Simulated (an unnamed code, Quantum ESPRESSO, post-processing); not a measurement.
# F-AlN-H chair, 1 layer in a field-effect set-up, part 5 of 7

How rigid are the bands of F-AlN-H chair, 1 layer under field-effect doping?

Quantum ESPRESSO 7.5; plane-wave DFT, LDA, GBRV ultrasoft pseudopotentials; geometry by the unnamed code with PAW datasets.

So far. Step 7 (SCF with pw.x: charge -0.0348 e against a gate): The run needed 14 iterations to bring the estimated error under 1e-07 Ry. Step 8 (Valence density): The density integrates to 16.035 electrons, as the 16.03 of the input ask.

## Step 11: Ground state: charge 0.0348 e against a gate

g2.in

```
&control
  prefix = 'g2'
  outdir = './out'
  pseudo_dir = './pseudo'
  calculation = 'scf'
  tprnfor = .true.
  tefield = .true.
  dipfield = .true.
  gate = .true.
/
&system
  ibrav = 0
  nat = 4
  ntyp = 4
  ecutwfc = 40
  ecutrho = 200
  occupations = 'smearing'
  smearing = 'fd'
  degauss = 0.004
  edir = 3
  emaxpos = 0.215987
  eopreg = 0.01
  eamp = 0.0
  zgate = 0.227987
  block = .true.
  block_1 = 0.149371
  block_2 = 0.306604
  block_height = 2.0
  tot_charge = 0.0348
  nbnd = 14
/
&electrons
  conv_thr = 1e-07
  mixing_beta = 0.4
  electron_maxstep = 120
  mixing_mode = 'local-TF'
  startingpot = 'file'
/
ATOMIC_SPECIES
  H   1.0080  h_lda_v1.4.uspp.F.UPF
  N   14.0070  n_lda_v1.2.uspp.F.UPF
  Al  26.9815  al_lda_v1.uspp.F.UPF
  F   18.9984  f_lda_v1.4.uspp.F.UPF
CELL_PARAMETERS angstrom
  3.16612095792752 0.00000000000000 -0.00000000000000
  -1.58306047896376 2.74194118101956 0.00000000000000
  -0.00000000000000 -0.00000000000000 25.44000000000000
ATOMIC_POSITIONS crystal
  H   0.666666666667 0.333333333333 0.433239216250
  N   0.666666666667 0.333333333333 0.473633002395
  Al  0.333333333333 0.666666666667 0.499509576585
  F   0.333333333333 0.666666666667 0.563743990870
K_POINTS automatic
  12 12 1 0 0 0
```

The run is started by

```bash
$ cp -r out/g1.save out/g2.save
$ OMP_NUM_THREADS=1 mpirun -n 4 pw.x -nk 4 -in g2.in > g2.out
```

The log of the run:

```text
[banner, memory and clock lines left out]
Program PWSCF v.7.5 starts
[...]
Message from routine setup:
[...]
number of electrons       =        15.97
     number of Kohn-Sham states=           14
     kinetic-energy cutoff     =      40.0000  Ry
     charge density cutoff     =     200.0000  Ry
[...]
number of k points=    19  Fermi-Dirac smearing, width (Ry)=  0.0040
[...]
Dense  grid:    71455 G-vectors     FFT dimensions: (  27,  27, 225)
[...]
The initial density is read from file :
[...]
negative rho (up, down):  5.218E-04 0.000E+00
[...]
Starting wfcs are   13 randomized atomic wfcs +    1 random wfcs
[...]
negative rho (up, down):  3.562E-04 0.000E+00
[...]
estimated scf accuracy    <       0.06063819 Ry
[...]
negative rho (up, down):  1.282E-03 0.000E+00
[...]
estimated scf accuracy    <       0.03858039 Ry
[...]
negative rho (up, down):  4.022E-03 0.000E+00
[...]
estimated scf accuracy    <       0.01243237 Ry
[...]
negative rho (up, down):  5.081E-03 0.000E+00
[...]
estimated scf accuracy    <       0.00231541 Ry
[...]
negative rho (up, down):  4.298E-03 0.000E+00
[...]
estimated scf accuracy    <       0.00135378 Ry
[...]
negative rho (up, down):  3.355E-03 0.000E+00
[...]
estimated scf accuracy    <       0.00055179 Ry
[...]
negative rho (up, down):  1.195E-03 0.000E+00
[...]
estimated scf accuracy    <       0.00041475 Ry
[...]
negative rho (up, down):  5.405E-05 0.000E+00
[...]
estimated scf accuracy    <       0.00030377 Ry
[...]
negative rho (up, down):  3.140E-04 0.000E+00
[...]
estimated scf accuracy    <       0.00019437 Ry
[...]
negative rho (up, down):  1.336E-03 0.000E+00
[...]
estimated scf accuracy    <       0.00010321 Ry
[...]
negative rho (up, down):  9.872E-04 0.000E+00
[...]
estimated scf accuracy    <       0.00014163 Ry
[...]
negative rho (up, down):  8.938E-04 0.000E+00
[...]
estimated scf accuracy    <       0.00002206 Ry
[...]
negative rho (up, down):  6.473E-04 0.000E+00
[...]
estimated scf accuracy    <       0.00000521 Ry
[...]
negative rho (up, down):  6.107E-04 0.000E+00
[...]
estimated scf accuracy    <       0.00000142 Ry
[...]
negative rho (up, down):  5.869E-04 0.000E+00
[...]
estimated scf accuracy    <       0.00000034 Ry
[...]
negative rho (up, down):  5.508E-04 0.000E+00
[...]
Total length         47.5939 bohr
[...]
estimated scf accuracy    <       0.00000016 Ry
[...]
negative rho (up, down):  5.718E-04 0.000E+00
[...]
Computed dipole along edir(3) :
[...]
Dipole               -0.3105 Ry au,         -0.7892 Debye
        Dipole field         -0.0026 Ry au,
        Potential amp.        0.2492 Ry
        Total length         47.5939 bohr
[...]
the Fermi energy is    -8.1593 ev
!    total energy              =     -74.97201096 Ry
     estimated scf accuracy    <       0.00000002 Ry
     smearing contrib. (-TS)   =      -0.00050897 Ry
     internal energy E=F+TS    =     -74.97150198 Ry
[...]
one-electron contribution =    -612.25212090 Ry
     hartree contribution      =     309.35424441 Ry
     xc contribution           =     -19.48232447 Ry
     ewald contribution        =     245.20391391 Ry
     electric field correction =       0.00081286 Ry
     gate field correction     =       2.20397221 Ry
     convergence has been achieved in  17 iterations
     negative rho (up, down):  5.718E-04 0.000E+00
[...]
Total force =     0.035823     Total SCF correction =     0.000274
[...]
```

This step gave:

```
Fermi energy : -8.159 eV
```

## Step 12: Density by pp.x

g2.rho.in

```
&inputpp
  prefix = 'g2'
  outdir = './out'
  filplot = 'g2.rho.dat'
  plot_num = 0
/
```

The run is started by

```bash
$ OMP_NUM_THREADS=1 mpirun -n 4 pp.x -in g2.rho.in > g2.rho.out
```

This step gave:

| Item | Value |
| --- | --- |
| electrons by integration | 15.97 e |

## Step 13: Potential by pp.x

The vacuum level is read from the electrostatic potential (plot_num = 11), averaged over planes.

g2.pot.in

```
&inputpp
  prefix = 'g2'
  outdir = './out'
  filplot = 'g2.pot.dat'
  plot_num = 11
/
```

The run is started by

```bash
$ OMP_NUM_THREADS=1 mpirun -n 4 pp.x -in g2.pot.in > g2.pot.out
```

## Step 14: Bands along a path: charge 0.0348 e against a gate

g2.bands.in

```
&control
  prefix = 'g2.bands'
  outdir = './out'
  pseudo_dir = './pseudo'
  calculation = 'bands'
  tefield = .true.
  dipfield = .true.
  gate = .true.
/
&system
  ibrav = 0
  nat = 4
  ntyp = 4
  ecutwfc = 40
  ecutrho = 200
  occupations = 'smearing'
  smearing = 'fd'
  degauss = 0.004
  edir = 3
  emaxpos = 0.215987
  eopreg = 0.01
  eamp = 0.0
  zgate = 0.227987
  block = .true.
  block_1 = 0.149371
  block_2 = 0.306604
  block_height = 2.0
  tot_charge = 0.0348
  nbnd = 14
/
&electrons
  conv_thr = 1e-07
  mixing_beta = 0.4
  electron_maxstep = 120
  mixing_mode = 'local-TF'
/
ATOMIC_SPECIES
  H   1.0080  h_lda_v1.4.uspp.F.UPF
  N   14.0070  n_lda_v1.2.uspp.F.UPF
  Al  26.9815  al_lda_v1.uspp.F.UPF
  F   18.9984  f_lda_v1.4.uspp.F.UPF
CELL_PARAMETERS angstrom
  3.16612095792752 0.00000000000000 -0.00000000000000
  -1.58306047896376 2.74194118101956 0.00000000000000
  -0.00000000000000 -0.00000000000000 25.44000000000000
ATOMIC_POSITIONS crystal
  H   0.666666666667 0.333333333333 0.433239216250
  N   0.666666666667 0.333333333333 0.473633002395
  Al  0.333333333333 0.666666666667 0.499509576585
  F   0.333333333333 0.666666666667 0.563743990870
K_POINTS crystal_b
4
  0.0000000000 0.0000000000 0.0000000000 14
  0.5000000000 0.0000000000 0.0000000000 14
  0.3333333333 0.3333333333 0.0000000000 14
  0.0000000000 0.0000000000 0.0000000000 1
```

The run is started by

```bash
$ cp -r out/g2.save out/g2.bands.save
$ cp out/g2.xml out/g2.bands.xml
$ OMP_NUM_THREADS=1 mpirun -n 4 pw.x -nk 4 -in g2.bands.in > g2.bands.out
```

The log of the run:

```text
[banner, memory and clock lines left out]
Program PWSCF v.7.5 starts
[citation notice left out]

[...]
Message from routine setup:
[...]
bravais-lattice index     =            0
     lattice parameter (alat)  =       5.9831  a.u.
     unit-cell volume          =    1490.3880 (a.u.)^3
     number of atoms/cell      =            4
     number of atomic types    =            4
     number of electrons       =        15.97
     number of Kohn-Sham states=           14
     kinetic-energy cutoff     =      40.0000  Ry
     charge density cutoff     =     200.0000  Ry
     Exchange-correlation=  SLA  PZ   NOGX NOGC
                           (   1   1   0   0   0   0   0)

[...]
PseudoPot. # 1 for H  read from file:
     ./pseudo/h_lda_v1.4.uspp.F.UPF
     Pseudo is Ultrasoft, Zval =  1.0
     Generated by new atomic code, or converted to UPF format
     Using radial grid of  615 points,  2 beta functions with:
                l(1) =   0
                l(2) =   0
     Q(r) pseudized with  8 coefficients,  rinner =    0.700

     PseudoPot. # 2 for N  read from file:
     ./pseudo/n_lda_v1.2.uspp.F.UPF
     Pseudo is Ultrasoft + core correction, Zval =  5.0
     Generated by new atomic code, or converted to UPF format
     Using radial grid of  729 points,  4 beta functions with:
                l(1) =   0
                l(2) =   0
                l(3) =   1
                l(4) =   1
     Q(r) pseudized with  8 coefficients,  rinner =    0.900   0.900   0.900

     PseudoPot. # 3 for Al read from file:
     ./pseudo/al_lda_v1.uspp.F.UPF
     Pseudo is Ultrasoft + core correction, Zval =  3.0
     Generated by new atomic code, or converted to UPF format
     Using radial grid of  893 points,  3 beta functions with:
                l(1) =   0
                l(2) =   1
                l(3) =   2
     Q(r) pseudized with  8 coefficients,  rinner =    0.900   0.900   0.900
                                                       0.900   0.900

     PseudoPot. # 4 for F  read from file:
     ./pseudo/f_lda_v1.4.uspp.F.UPF
     Pseudo is Ultrasoft, Zval =  7.0
     Generated by new atomic code, or converted to UPF format
     Using radial grid of  799 points,  4 beta functions with:
                l(1) =   0
                l(2) =   0
                l(3) =   1
                l(4) =   1
     Q(r) pseudized with  8 coefficients,  rinner =    0.950   0.950   0.950

     atomic species   valence    mass     pseudopotential
     H                 1.00     1.00800     H ( 1.00)
     N                 5.00    14.00700     N ( 1.00)
     Al                3.00    26.98150     Al( 1.00)
     F                 7.00    18.99840     F ( 1.00)

      6 Sym. Ops. (no inversion) found

                                    s                        frac. trans.

      isym =  1     identity

 cryst.   s( 1) = (     1          0          0      )
                  (     0          1          0      )
                  (     0          0          1      )

 cart.    s( 1) = (  1.0000000 -0.0000000  0.0000000 )
                  (  0.0000000  1.0000000  0.0000000 )
                  (  0.0000000  0.0000000  1.0000000 )

      isym =  2     120 deg rotation - cryst. axis [0,0,1]

 cryst.   s( 2) = (     0          1          0      )
                  (    -1         -1          0      )
                  (     0          0          1      )

 cart.    s( 2) = ( -0.5000000 -0.8660254  0.0000000 )
                  (  0.8660254 -0.5000000  0.0000000 )
                  (  0.0000000  0.0000000  1.0000000 )

      isym =  3     120 deg rotation - cryst. axis [0,0,-1]

 cryst.   s( 3) = (    -1         -1          0      )
                  (     1          0          0      )
                  (     0          0          1      )

 cart.    s( 3) = ( -0.5000000  0.8660254  0.0000000 )
                  ( -0.8660254 -0.5000000  0.0000000 )
                  (  0.0000000  0.0000000  1.0000000 )

      isym =  4     inv. 180 deg rotation - cart. axis [1,0,0]

 cryst.   s( 4) = (    -1          0          0      )
                  (     1          1          0      )
                  (     0          0          1      )

 cart.    s( 4) = ( -1.0000000  0.0000000  0.0000000 )
                  (  0.0000000  1.0000000  0.0000000 )
                  (  0.0000000  0.0000000  1.0000000 )

      isym =  5     inv. 180 deg rotation - cryst. axis [0,1,0]

 cryst.   s( 5) = (     1          1          0      )
                  (     0         -1          0      )
                  (     0          0          1      )

 cart.    s( 5) = (  0.5000000  0.8660254  0.0000000 )
                  (  0.8660254 -0.5000000  0.0000000 )
                  (  0.0000000  0.0000000  1.0000000 )

      isym =  6     inv. 180 deg rotation - cryst. axis [1,1,0]

 cryst.   s( 6) = (     0         -1          0      )
                  (    -1          0          0      )
                  (     0          0          1      )

 cart.    s( 6) = (  0.5000000 -0.8660254  0.0000000 )
                  ( -0.8660254 -0.5000000  0.0000000 )
                  (  0.0000000  0.0000000  1.0000000 )

[...]
number of k points=    43  Fermi-Dirac smearing, width (Ry)=  0.0040
[...]
Dense  grid:    71455 G-vectors     FFT dimensions: (  27,  27, 225)

     Smooth grid:    50593 G-vectors     FFT dimensions: (  25,  25, 200)

     Adding charged plate to compensate the charge of the system - add_gatefield
     see PRB 89, 245406 (2014), works only for 2D systems perpendicular to z
                                i.e. 3rd lattice vector is (0,0,c)

        prefactor of the potential in [Ha a.u.]:     0.007053
               position of the gate within cell:     0.22799
         ion-gate + gate-gate contribution to the total energy:     2.203972
                         gate-gate contribution:     0.001967

        Adding potential to prevent charge spilling into region of the gate
        Potential is linearly increased and decreased within the first/last eopreg of block_size
        block_size =  0.15723 in units of unit cell length
        block_height =  2.00000 in Ry

     The potential is recalculated from file :
     ./out/g2.bands.save/charge-density

     negative rho (up, down):  5.718E-04 0.000E+00

     Adding external electric field

     Computed dipole along edir(3) :
        Elec. dipole         -1.3239 Ry au,         -3.3650 Debye
        Ion. dipole          -1.3265 Ry au,         -3.3716 Debye
        Dipole               -0.3105 Ry au,         -0.7892 Debye
        Dipole field         -0.0026 Ry au,

        Potential amp.        0.2492 Ry
        Total length         47.5939 bohr

     Starting wfcs are   13 randomized atomic wfcs +    1 random wfcs

     Band Structure Calculation
     Davidson diagonalization with overlap

     Computing kpt #:     1  of    11 on this pool

     Computing kpt #:     2  of    11 on this pool

     Computing kpt #:     3  of    11 on this pool

     Computing kpt #:     4  of    11 on this pool

     Computing kpt #:     5  of    11 on this pool

     Computing kpt #:     6  of    11 on this pool

     Computing kpt #:     7  of    11 on this pool

     Computing kpt #:     8  of    11 on this pool

     Computing kpt #:     9  of    11 on this pool

     Computing kpt #:    10  of    11 on this pool

     Computing kpt #:    11  of    11 on this pool

     ethr =  6.26E-10,  avg # of iterations = 47.6

     End of band structure calculation

          k = 0.0000 0.0000 0.0000 (  6277 PWs)   bands (ev):

   -27.8296 -22.5940 -13.6044  -9.9464  -8.6110  -8.6110  -8.2395  -8.2395
    -4.1684  -1.4713  -0.4532   2.8764   3.0381   3.4014

          k = 0.0357 0.0206 0.0000 (  6265 PWs)   bands (ev):

   -27.8273 -22.5837 -13.5956  -9.9494  -8.6533  -8.6232  -8.2824  -8.2422
    -4.1217  -1.4249  -0.4377   2.8901   3.0535   3.4165

[...]
```

Read from the output:

* valence top, on the run's zero: -8.240 eV
* conduction bottom, on the run's zero: -4.168 eV
* gap by band count: 4.071 eV

Band numbers count within the set of bands kept for display. Electronic bands along the path, in eV, zero at the Fermi level; v1 is the highest filled band, c1 the lowest empty one:

```
  point     v4     v3     v2     v1    c1    c2
      Γ  -0.45  -0.45  -0.08  -0.08  3.99  6.69
halfway  -1.59  -0.90  -0.81  -0.20  5.38  7.46
      M  -1.66  -1.28  -1.28  -0.32  6.32  7.90
halfway  -2.23  -1.54  -1.14  -0.58  7.12  8.35
      K  -3.29  -1.55  -0.97  -0.90  8.25  8.65
halfway  -1.71  -1.28  -0.74  -0.38  5.77  7.68
      Γ  -0.45  -0.45  -0.08  -0.08  3.99  6.69
```

The electronic bands as a text plot (rows in eV, shown from -5.4 to 6.7 only):

```
    6.4 |+              +++++++++                ++             +
    5.9 |            +++                           +++
    5.4 |          ++                                 ++
    4.9 |       +++                                     +++
    4.4 |  +++++                                           +++
    3.9 |++                                                   +++
    3.4 |
    2.9 |
    2.4 |
    1.9 |
    1.4 |
    0.9 |
    0.4 |
   -0.1 |***********************                    *************
   -0.6 |***********            ********* ***********************
   -1.1 |     ***  ******************************** *********
   -1.7 |******* ****************************************  ******
   -2.2 |       ***              ***           ****     ***
   -2.7 |          *                **      ***     ****
   -3.2 |           ***               ******       *
   -3.7 |              *              *************
   -4.2 |               **********************
   -4.7 |            ***********              ******
   -5.2 |************                               *************
         Γ                   M           K                      Γ
```

Along this path the valence top lies at Γ and the conduction bottom at Γ.

## Step 15: Induced charge

The planar mean oscillates, so the rows of the table below give means over windows of 0.5 Å about each position, cut where the curve ends. Its maxima inside the range that stand out by 2 % of the span (Å: e/Å³): 11.65: -2.9e-4, 12.66: 0.00172, 14.02: -5.4e-4. Its minima: 10.85: -0.00265, 11.99: -0.00183, 13.68: -0.00105, 14.36: -0.00167.

Table of planar mean by z; means over each step:

```
z (Å)  planar mean (e/Å³)
  6.5             -2.2e-7
  7.0             -8.3e-7
  7.5             -3.0e-6
  8.0             -9.0e-6
  8.5             -3.0e-5
  9.0             -9.8e-5
  9.5             -3.1e-4
 10.0             -8.9e-4
 10.5            -0.00197
 11.0            -0.00234
 11.5             -7.7e-4
 12.0            -0.00123
 12.5             0.00102
 13.0              9.0e-4
 13.5             -7.6e-4
 14.0             -8.0e-4
 14.5             -8.2e-4
 15.0              6.5e-5
 15.5              2.9e-5
 16.0              6.4e-6
 16.5              1.2e-6
 17.0              1.9e-7
```

The running integral, electrons below z by z:

z (Å), running integral, electrons below z (e/Å²) and a bar from the least value:
```
        7    0.00000 ##############################
        8    0.00000 ##############################
        9   -0.00004 ##############################
       10   -0.00045 ###########################
       11   -0.00245 ############
       12   -0.00359 ###
       13   -0.00292 ########
       14   -0.00349 ####
       15   -0.00404 
       16   -0.00401 
       17   -0.00401 
       18   -0.00401 
       19   -0.00401 
       20   -0.00401 
       21   -0.00401 
       22   -0.00401 
       23   -0.00401 
       24   -0.00401 
       25   -0.00401
```

(Continued in part 6 of 7.)

[Logs are printed without paths, hosts, clocks, repeated set-up lines and the standing remarks that a program may print on its own settings, such as how far it seeks lower states.]

[Hosts, paths, dates, database ids (printed as entryN), source tags and the programs' standing remarks are cut or masked in the printed files.]

[Maps of the electrostatic potential energy from the unnamed code leave out the sawtooth potential of an applied field or a dipole correction, so their vacuum need not be flat; planar profiles and work functions include it.]
